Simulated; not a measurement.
# Stack of 1T-SnSSe under honeycomb SnS, unshifted in a perpendicular field

Wanted: the out-of-plane response of the stack of 1T-SnSSe under honeycomb SnS, unshifted. A positive field points along +c.

Method: plane-wave DFT, PBE-D4, built-in PAW, in the first sound run; inputs show where later runs differ.

**1. Set-up**

The cell holds 5 atoms: 1 Se, 2 Sn and 2 S. Cell: a = 3.768 Å, b = 3.768 Å, c = 44.008 Å, α = 90.0°, β = 90.0°, γ = 120.0°. Regions: layer 1: 1T-SnSSe, 3 atoms (1 Se, 1 Sn and 1 S); layer 2: honeycomb SnS, 2 atoms (1 S and 1 Sn). Vacuum lies along c.

**2. Relaxing the slab**

The starting cell is a guess, so the in-plane lattice and the atoms are relaxed first, with the slab cut off from its images along the normal.

File input.yaml:

```yaml
crystal:
  lattice:
    - [3.7675, 0.0, 0.0]
    - [-1.88375, 3.2627507088, 0.0]
    - [0.0, 0.0, 44.0078710176]
  atoms:
    - { symbol: Se, position: [0.6666666667, 0.3333333333, 0.4260601471] }
    - { symbol: Sn, position: [0.0, 0.0, 0.452270091] }
    - { symbol: S, position: [0.3333333333, 0.6666666667, 0.4725943459] }
    - { symbol: S, position: [0.6666666667, 0.3333333333, 0.5407639695] }
    - { symbol: Sn, position: [0.3333333333, 0.6666666667, 0.5739398529] }
  periodic: [true, true, false]
kpoints:
  mp_grid: { grid: [12, 12, 1] }
hamiltonian:
  xc: pbe
  dispersion: d4
scf:
  occupations: { method: fermi_dirac, width: 0.05 }
  convergence: { dr2_threshold: 1.0e-09 }
relax:
  f_tol: 0.004
  max_steps: 90
  cell: {}
output:
  write_potential: true
  write_density: true
  volumetric_format: npy
```

The run is started by

```sh
> dft run input.yaml --threads 4 --pin off --max-ram 6144MiB --backend cpu --events-out ev --progress --plain --runs-dir out
```

Numbers of over 12 decimals in the logs are rounded to 6 here.

Output:

```text
Warning: relax.cell: scf.convergence.dr2_threshold = 1e-9 eV is looser than the 1.83479636241e-10 eV advised for a relaxation that steers and ends on the stress (1e-10 eV for each atom of the cell: 5, times the square of relax.cell.stress_2d_tol = 0.05 N/m over 16.5 Å (the atoms' height at the walk's start and 5 Å past either face), 3.029e-2 GPa, over a crystal's default 0.05). What an SCF threshold leaves in a stress goes as its square root, and in the free energy as the threshold itself, and one threshold admits the most on a small cell: [figures from the program's tests cut] Set scf.convergence.dr2_threshold to 1.83479636241e-10 eV or tighter. [rest of the remark cut]
Engine: dft, aarch64-unknown-linux-gnu
Pseudopotentials: kind: paw
Pseudopotential: Se, paw, valence charge 16, recommended cutoff 420 eV (normal), Se.paw
Pseudopotential: Sn, paw, valence charge 14, recommended cutoff 420 eV (normal), Sn.paw
Pseudopotential: S, paw, valence charge 6, recommended cutoff 420 eV (normal), S.paw
Functional definition: PBE
  parameter kappa = 0.804
  parameter beta = 0.066725
  exchange = pbe_x(kappa = kappa, mu = beta*pi^2/3)
  correlation = pbe_c(beta = beta)
Crystal: 5 atoms, lattice volume = 540.963 Å³
Basis set: ecut = 420 eV, 10623 PW (Γ), exchange–correlation on 54×54×600 points (8 copies of the dense FFT grid, shifted against one another)
Bands: 34, of which v1, the nominal top of the filled ones, is band 28 counted from 1 (27 counted from 0)
Symmetry: 6 space group operations
Space group: P3m1 (ITA 156), of the structure as read, at distance tolerance 8.1e-5 Å
k-points: 19 of 144 (time reversal used)
Non-local potential: Se, projectors of the file, l = 0: 2, l = 1: 2, l = 2: 3, l = 3: 1
Non-local potential: Sn, projectors of the file, l = 0: 2, l = 1: 2, l = 2: 2, l = 3: 2
Non-local potential: S, projectors of the file, l = 0: 2, l = 1: 2, l = 2: 2
PAW form: soft (Blöchl's): semilocal exchange-correlation on the pseudo side does not see the compensation charge
PAW one-centre angular grid: Se, 590 points (default); XC on 64 Gauss nodes
PAW one-centre angular grid: Sn, 590 points (default); XC on 64 Gauss nodes
PAW one-centre angular grid: S, 110 points (default); XC on 64 Gauss nodes
Initial density: superposition of atomic densities (neutral atoms: chi_scale 0, normalization atom), corrected by the library's trained network
Initial wavefunctions: pseudopotential atomic-orbital guess
Functional: x = pbe(κ = 0.804, μ = 0.219515), c = pbe(β = 0.066725)
SCF iter   1: F=—  HF=-19322.108444 eV  |F-HF|=—  |Δ(HF+E_count)|=         —  Δρ=2.09e-3  dr2=8.85e-2  ethr=1.77e-3  ⟨swp⟩=16.9  Hψ=4852  notcnv=0
preconditioner: auto → Resta (q_TF=auto, 1.870 Å⁻¹)  ε∞=1.4  [insulator: Δε(μ)=1.313 eV  Ē_g=16.308 eV  σ=0.050 eV  W_gap=1.00  n_scr=26 (ndim 8)  ℏωp=10.8 eV  f_vac=0.758  D(μ)=0.00/eV (n_scr^D=0)  ε∞_Penn≈1.4  vacuum switching on, ρ_ref=1.9e-2 e/Å³]
SCF iter   2: F=—  HF=-19322.090172 eV  |F-HF|=—  |Δ(HF+E_count)|=   1.83e-2  Δρ=1.22e-3  dr2=4.75e-2  ethr=1.58e-4  ⟨swp⟩=4.3  Hψ=1487  notcnv=0  defer=25
SCF iter   3: F=—  HF=-19322.085196 eV  |F-HF|=—  |Δ(HF+E_count)|=   4.98e-3  Δρ=6.18e-4  dr2=1.24e-2  ethr=8.49e-5  ⟨swp⟩=3.3  Hψ=985  notcnv=0  defer=25
SCF iter   4: F=—  HF=-19322.083862 eV  |F-HF|=—  |Δ(HF+E_count)|=   1.33e-3  Δρ=2.94e-4  dr2=1.06e-3  ethr=2.21e-5  ⟨swp⟩=2.5  Hψ=795  notcnv=0  defer=25
SCF iter   5: F=—  HF=-19322.084182 eV  |F-HF|=—  |Δ(HF+E_count)|=   3.20e-4  Δρ=1.90e-4  dr2=1.62e-3  ethr=1.89e-6  ⟨swp⟩=3.4  Hψ=1149  notcnv=0  defer=25
SCF iter   6: F=—  HF=-19322.084075 eV  |F-HF|=—  |Δ(HF+E_count)|=   1.08e-4  Δρ=5.20e-5  dr2=5.92e-5  ethr=1.89e-6  ⟨swp⟩=2.7  Hψ=824  notcnv=0  defer=22
SCF iter   7: F=—  HF=-19322.084045 eV  |F-HF|=—  |Δ(HF+E_count)|=   2.95e-5  Δρ=1.51e-5  dr2=1.18e-6  ethr=1.06e-7  ⟨swp⟩=3.3  Hψ=1244  notcnv=0  defer=22
SCF iter   8: F=—  HF=-19322.084022 eV  |F-HF|=—  |Δ(HF+E_count)|=   2.37e-5  Δρ=3.83e-6  dr2=5.45e-8  ethr=2.10e-9  ⟨swp⟩=3.4  Hψ=1555  notcnv=0  defer=22
SCF iter   9: F=—  HF=-19322.084022 eV  |F-HF|=—  |Δ(HF+E_count)|=   3.16e-8  Δρ=1.28e-6  dr2=8.30e-9  ethr=9.73e-11  ⟨swp⟩=3.1  Hψ=1379  notcnv=0  defer=22
SCF iter  10: F=-19322.084022 eV  HF=-19322.084022 eV  |F-HF|=5.53e-10  |Δ(HF+E_count)|=   1.05e-8  Δρ=3.11e-7  dr2=8.56e-10  ethr=1.79e-12  ⟨swp⟩=10.5  Hψ=5827  notcnv=0
WARN: dispersion: an atom stands within reach of a switch of its C6 between two reference coordination numbers of its element: through that C6 alone, e_disp changes by 0.025 eV or more while the distances to its neighbours run over a stretch of 0.05 Å that contains this geometry (sites counted from 0 in the run's list of atoms or, in a supercell that it derives, in that cell's: here a list of 5) — site 4 (Sn): coordination number 3.070 (about 2.84 to 3.30 with every neighbour 0.05 Å farther or nearer), switch near 3.238 between the references 2.770 (weight 0.87) and 3.705 (weight 0.13), e_disp changing by some 0.03 eV. [rest of the remark cut]
SCF 1 converged in 10 iterations: F = -19322.084022 eV  dr2 = 8.56e-10
  greatest PAW one-centre occupation: 1.000 electrons in one spin orbital (limit 2), on the Se atom at site 0 (counted from 0), in its partial waves of l = 2
relax step   1: F+E_penalty+E_count = -19322.08402160 eV  Δ(F+E_penalty+E_count) = +0.000e0 eV  max|allowed force component| = 5.341e0 eV/Å  Δτ_max = 0.0000 Å  P = +19.177 N/m  Ω = 540.963 Å³  fix = [c, alpha, beta]  reactions: c +0.000 N/m  (10 SCF iters, accepted)
Crystal: 5 atoms, lattice volume = 549.063 Å³
Basis set: ecut = 420 eV, 10743 PW (Γ), exchange–correlation on 54×54×600 points (8 copies of the dense FFT grid, shifted against one another)
Initial density: handed on by an earlier stage of this run
Initial wavefunctions: those handed on with the density
iter 1 solved again at ethr=2.14e-4 eV; its pass at ethr=3.10e-3 eV (dr2=1.20e-1 eV) is discarded
SCF iter   1: F=—  HF=-19323.854049 eV  |F-HF|=—  |Δ(HF+E_count)|=         —  Δρ=3.92e-3  dr2=1.18e-1  ethr=2.14e-4  ⟨swp⟩=2.7  Hψ=4888  notcnv=0  defer=3
preconditioner: auto → Resta (q_TF=auto, 1.865 Å⁻¹)  ε∞=1.5  [insulator: Δε(μ)=1.334 eV  Ē_g=16.012 eV  σ=0.050 eV  W_gap=1.00  n_scr=26 (ndim 8)  ℏωp=10.7 eV  f_vac=0.754  D(μ)=0.00/eV (n_scr^D=0)  ε∞_Penn≈1.5  vacuum switching on, ρ_ref=1.9e-2 e/Å³]
SCF iter   2: F=—  HF=-19323.832691 eV  |F-HF|=—  |Δ(HF+E_count)|=   2.14e-2  Δρ=1.98e-3  dr2=3.97e-2  ethr=2.11e-4  ⟨swp⟩=4.7  Hψ=1222  notcnv=0  defer=5
[...]
relax step   4: F+E_penalty+E_count = -19324.79201099 eV  Δ(F+E_penalty+E_count) = -1.642e-1 eV  max|allowed force component| = 4.217e-1 eV/Å  Δτ_max = 0.2000 Å  P = -0.366 N/m  Ω = 542.414 Å³  energy of the carried Pulay correction = -1.157e-4 eV  fix = [c, alpha, beta]  reactions: c -0.000 N/m  (11 SCF iters, accepted)
[...]
relax step   5: F+E_penalty+E_count = -19324.79697179 eV  Δ(F+E_penalty+E_count) = -4.961e-3 eV  max|allowed force component| = 1.456e-1 eV/Å  Δτ_max = 0.1954 Å  P = -0.510 N/m  Ω = 541.326 Å³  energy of the carried Pulay correction = -2.899e-5 eV  fix = [c, alpha, beta]  reactions: c -0.000 N/m  (11 SCF iters, accepted)
[...]
relax step   6: F+E_penalty+E_count = -19324.80374069 eV  Δ(F+E_penalty+E_count) = -6.769e-3 eV  max|allowed force component| = 4.281e-2 eV/Å  Δτ_max = 0.0788 Å  P = +0.076 N/m  Ω = 537.565 Å³  energy of the carried Pulay correction = +2.723e-4 eV  fix = [c, alpha, beta]  reactions: c +0.000 N/m  (10 SCF iters, accepted)
[...]
relax step   7: F+E_penalty+E_count = -19324.80419566 eV  Δ(F+E_penalty+E_count) = -4.550e-4 eV  max|allowed force component| = 7.634e-3 eV/Å  Δτ_max = 0.0308 Å  P = +0.005 N/m  Ω = 538.651 Å³  energy of the carried Pulay correction = +1.851e-4 eV  fix = [c, alpha, beta]  reactions: c +0.000 N/m  (9 SCF iters, accepted)
[...]
relax step   8: F+E_penalty+E_count = -19324.80421239 eV  Δ(F+E_penalty+E_count) = -1.673e-5 eV  max|allowed force component| = 1.771e-3 eV/Å  Δτ_max = 0.0063 Å  P = -0.005 N/m  Ω = 538.670 Å³  energy of the carried Pulay correction = +1.835e-4 eV  fix = [c, alpha, beta]  reactions: c -0.000 N/m  (9 SCF iters, accepted)
Initial wavefunctions: pseudopotential atomic-orbital guess (no wavefunctions were taken with the density)
iter 1 solved again at ethr=1.24e-6 eV; its pass at ethr=3.10e-3 eV (dr2=6.93e-4 eV) is discarded
SCF iter   1: F=—  HF=-19324.804187 eV  |F-HF|=—  |Δ(HF+E_count)|=         —  Δρ=2.24e-6  dr2=1.77e-8  ethr=1.24e-6  ⟨swp⟩=5.0  Hψ=6490  notcnv=0
eigensolver tolerance schedule: the retry pair's looser diagonalisation over-reported the residual by 39129.18 of it (diagonalisation noise at an unbounded share of the residual, at the tolerance the schedule requests for it); recorded, not acted on — ethr = c·dr2/N_el stays at c = 1.0e-1
preconditioner: auto → Resta (q_TF=auto, 1.871 Å⁻¹)  ε∞=1.5  [insulator: Δε(μ)=0.927 eV  Ē_g=15.784 eV  σ=0.050 eV  W_gap=1.00  n_scr=26 (ndim 8)  ℏωp=10.9 eV  f_vac=0.739  D(μ)=0.00/eV (n_scr^D=0)  ε∞_Penn≈1.5  vacuum switching on, ρ_ref=1.8e-2 e/Å³]
SCF iter   2: F=—  HF=-19324.804098 eV  |F-HF|=—  |Δ(HF+E_count)|=   8.93e-5  Δρ=1.95e-6  dr2=3.94e-8  ethr=3.16e-11  ⟨swp⟩=6.4  Hψ=2720  notcnv=0
SCF iter   3: F=—  HF=-19324.804098 eV  |F-HF|=—  |Δ(HF+E_count)|=   5.99e-9  Δρ=1.21e-6  dr2=8.93e-9  ethr=3.16e-11  ⟨swp⟩=2.8  Hψ=1107  notcnv=0
SCF iter   4: F=—  HF=-19324.804098 eV  |F-HF|=—  |Δ(HF+E_count)|=  4.80e-10  Δρ=8.82e-7  dr2=9.71e-9  ethr=1.59e-11  ⟨swp⟩=3.4  Hψ=1189  notcnv=0
SCF iter   5: F=—  HF=-19324.804098 eV  |F-HF|=—  |Δ(HF+E_count)|=  2.87e-10  Δρ=3.82e-7  dr2=5.12e-9  ethr=1.59e-11  ⟨swp⟩=3.1  Hψ=1075  notcnv=0
SCF iter   6: F=-19324.804098 eV  HF=-19324.804098 eV  |F-HF|=6.91e-11  |Δ(HF+E_count)|=  7.39e-10  Δρ=1.64e-7  dr2=1.20e-10  ethr=1.79e-12  ⟨swp⟩=14.7  Hψ=5597  notcnv=0
WARN: dispersion: an atom stands within reach of a switch of its C6 between two reference coordination numbers of its element: through that C6 alone, e_disp changes by 0.025 eV or more while the distances to its neighbours run over a stretch of 0.05 Å that contains this geometry (sites counted from 0 in the run's list of atoms or, in a supercell that it derives, in that cell's: here a list of 5) — site 4 (Sn): coordination number 3.104 (about 2.88 to 3.33 with every neighbour 0.05 Å farther or nearer), switch near 3.238 between the references 2.770 (weight 0.82) and 3.705 (weight 0.18), e_disp changing by some 0.03 eV. [rest of the remark cut]
SCF 9 converged in 6 iterations: F = -19324.804098 eV  dr2 = 1.20e-10
relax step   9: F+E_penalty+E_count = -19324.80409804 eV  Δ(F+E_penalty+E_count) = +1.144e-4 eV  max|allowed force component| = 1.808e-3 eV/Å  Δτ_max = 0.0000 Å  P = -0.026 N/m  Ω = 538.670 Å³  fix = [c, alpha, beta]  reactions: c -0.000 N/m  stress off target by 2.62e-2 N/m on what of the cell is left free  SCF on the basis re-selected at this cell (its energy is not comparable with the rows above)  (6 SCF iters)
basis re-selected at this cell: Δ(F+E_penalty+E_count) = +1.144e-4 eV, ΔP = -0.021 N/m vs the last step (what re-selecting the basis moved, of the pressure what is left beyond the Pulay correction that the steps carried, after the strain that the cell walked since its last selection, with what the two solves' SCF thresholds leave and, on support functions, any second-order correction that the steps lacked; it is no m [...]
SCF converged after 6 iterations
Free energy (F): -19324.804098 eV
Harris-Foulkes:  -19324.804098 eV  (|F-HF|=6.91e-11)
Internal energy: -19324.804088 eV  (E = F + TS)
E sigma→0 (E₀):  -19324.804093 eV
Entropy (-TS):   -0.000010 eV (-0.002 meV/atom)
Fermi energy:    -5.084337 eV
--- Per-component energies (eV) ---
  E_band       = -1323.963224
  E_kinetic    = 703.350425
  E_local      = -181621.035674  (includes V_loc(G=0)·N_el)
  E_nonlocal   = -601.556959
  E_hartree    = 90582.408486
  E_xc         = -1061.040618
  E_vxc        = -461.988589  (∫ρ·V_xc dr)
  E_paw        = -11388.507005  (= ΣΔE_a)
  E_vpaw       = -507.549983  (= ΣTr[D̂ρ^β])
  E_aug_tail   = -0.000606  (compensation charges beyond the density's cutoff)
  E_ewald      = 84063.101806
  E_disp       = -1.523944  (pairwise vdW)
  E_smearing   = -0.000010  (= −TS)
  E_closure    = -0.000000  (closes the sum)
  Σ components = -19324.804098   (vs F -19324.804098, Δ=0.00e0)
--- Forces (eV/Å), atoms counted from 1 ---
  atom   1  Se     0.00000000     0.00000000    -0.00025617
  atom   2  Sn     0.00000000     0.00000000    -0.00103974
  atom   3  S     -0.00000000    -0.00000000     0.00180820
  atom   4  S     -0.00000000     0.00000000     0.00069798
  atom   5  Sn     0.00000000     0.00000000    -0.00120820
  max |Σ_I F_I| component: 2.08e-6 eV/Å
--- 2D stress c σ (N/m, compression-positive) ---
       -0.026154      -0.000000       0.000000
       -0.000000      -0.026154       0.000000
        0.000000       0.000000      -0.000000
  P = ½ c Tr σ = -0.0262 N/m
--- Band table (eV; the first three rows and the last of 19) ---
  k-point 0: bands = [... 24 lower, -6.4529, -5.8308, -5.5849, -5.5849, -3.8085, -3.0879, -2.2960, -0.7853, ... 2 higher]
  k-point 1: bands = [... 24 lower, -6.5517, -6.0620, -5.7441, -5.5973, -3.4860, -2.8544, -1.8674, -0.9370, ... 2 higher]
  k-point 2: bands = [... 24 lower, -6.7846, -6.6695, -5.7341, -5.6613, -3.2659, -2.5999, -1.5565, -1.3136, ... 2 higher]
  k-point 18: bands = [... 24 lower, -7.9775, -6.8655, -6.3754, -6.1034, -3.8079, -3.2562, -1.8413, -0.4460, ... 2 higher]
  the weakly bound empty levels are not read free of the cell's end (no_gap_told)
--- Relaxed structure (8 steps of the walk, 8 accepted, 1 SCFs on fresh bases) ---
  F+E_penalty+E_count = -19324.80409804 eV   max|allowed force component| = 1.808e-3 eV/Å   (the final SCF, on the basis selected at the relaxed cell)
  cell:  # Å, volume = 538.6703 Å³
    - [3.759508, 0, 0]
    - [-1.879754, 3.255830, 0]
    - [0, 0, 44.0078710176]
  atoms:
    - { symbol: Se, position: [0.666667, 0.333333, 0.411603] }
    - { symbol: Sn, position: [0, 0, 0.448252] }
    - { symbol: S, position: [0.333333, 0.666667, 0.481255] }
    - { symbol: S, position: [0.666667, 0.333333, 0.545720] }
    - { symbol: Sn, position: [0.333333, 0.666667, 0.578798] }
```

Elapsed: 2.7 min, on 4 threads of Arm Neoverse N1, shared host; peak memory 0.99 GiB; 10 min of CPU time.

The steps of the relaxation:

| step | energy less that of the first step (eV) | largest force component (eV/Å) | volume (Å³) |
| --- | --- | --- | --- |
| 1 | 0.0000 | 5.3408 | 540.96 |
| 2 | -1.7430 | 3.4370 | 549.06 |
| 3 | -2.5438 | 1.2939 | 547.21 |
| 4 | -2.7080 | 0.4217 | 542.41 |
| 5 | -2.7130 | 0.1456 | 541.33 |
| 6 | -2.7197 | 0.0428 | 537.57 |
| 7 | -2.7202 | 0.0076 | 538.65 |
| 8 | -2.7202 | 0.0018 | 538.67 |
| 9* | -2.7201 | 0.0018 | 538.67 |

Relaxation steps marked * repeat the geometry before them on a plane-wave basis chosen anew for their cell, so energy and pressure can jump there.

The run keeps the 6 symmetry operations that it works with, so distortions that break them were not tested.

| cell as run | before | after | change |
| --- | --- | --- | --- |
| a (Å) | 3.768 | 3.760 | -0.2 % |
| b (Å) | 3.768 | 3.760 | -0.2 % |

The atoms that moved most (Å, along periodic axes as changes of fractional coordinates times the final cell, across vacuum about the mean position):

| atom | dx | dy | dz | length |
| --- | --- | --- | --- | --- |
| Se1 | 0.000 | 0.000 | -0.636 | 0.636 |
| S3 | 0.000 | 0.000 | 0.381 | 0.381 |
| S4 | 0.000 | 0.000 | 0.218 | 0.218 |
| Sn5 | 0.000 | 0.000 | 0.214 | 0.214 |
| Sn2 | 0.000 | 0.000 | -0.177 | 0.177 |

Final coordinates:

```cif
data_structure
_symmetry_space_group_name_H-M 'P 1'
_symmetry_Int_Tables_number 1
_cell_length_a 3.7595
_cell_length_b 3.7595
_cell_length_c 44.0079
_cell_angle_alpha 90.000
_cell_angle_beta 90.000
_cell_angle_gamma 120.000
_cell_volume 538.67
loop_
_atom_site_label
_atom_site_type_symbol
_atom_site_fract_x
_atom_site_fract_y
_atom_site_fract_z
_atom_site_occupancy
Se1 Se 0.66667 0.33333 0.41160 1
Sn2 Sn 0.00000 0.00000 0.44825 1
S3 S 0.33333 0.66667 0.48126 1
S4 S 0.66667 0.33333 0.54572 1
Sn5 Sn 0.33333 0.66667 0.57880 1
```

The lattice constant a goes from 3.768 to 3.760 Å.

[end of part 1 of 4]

[Logs are printed without paths, hosts, clocks, repeated set-up lines and the standing remarks that a program may print on its own settings, such as how far it seeks lower states.]

[Hosts, paths, dates, database ids (printed as entryN), source tags and the programs' standing remarks are cut or masked in the printed files.]

[Maps of the electrostatic potential energy from the program leave out the sawtooth potential of an applied field or a dipole correction, so their vacuum need not be flat; planar profiles and work functions include it.]
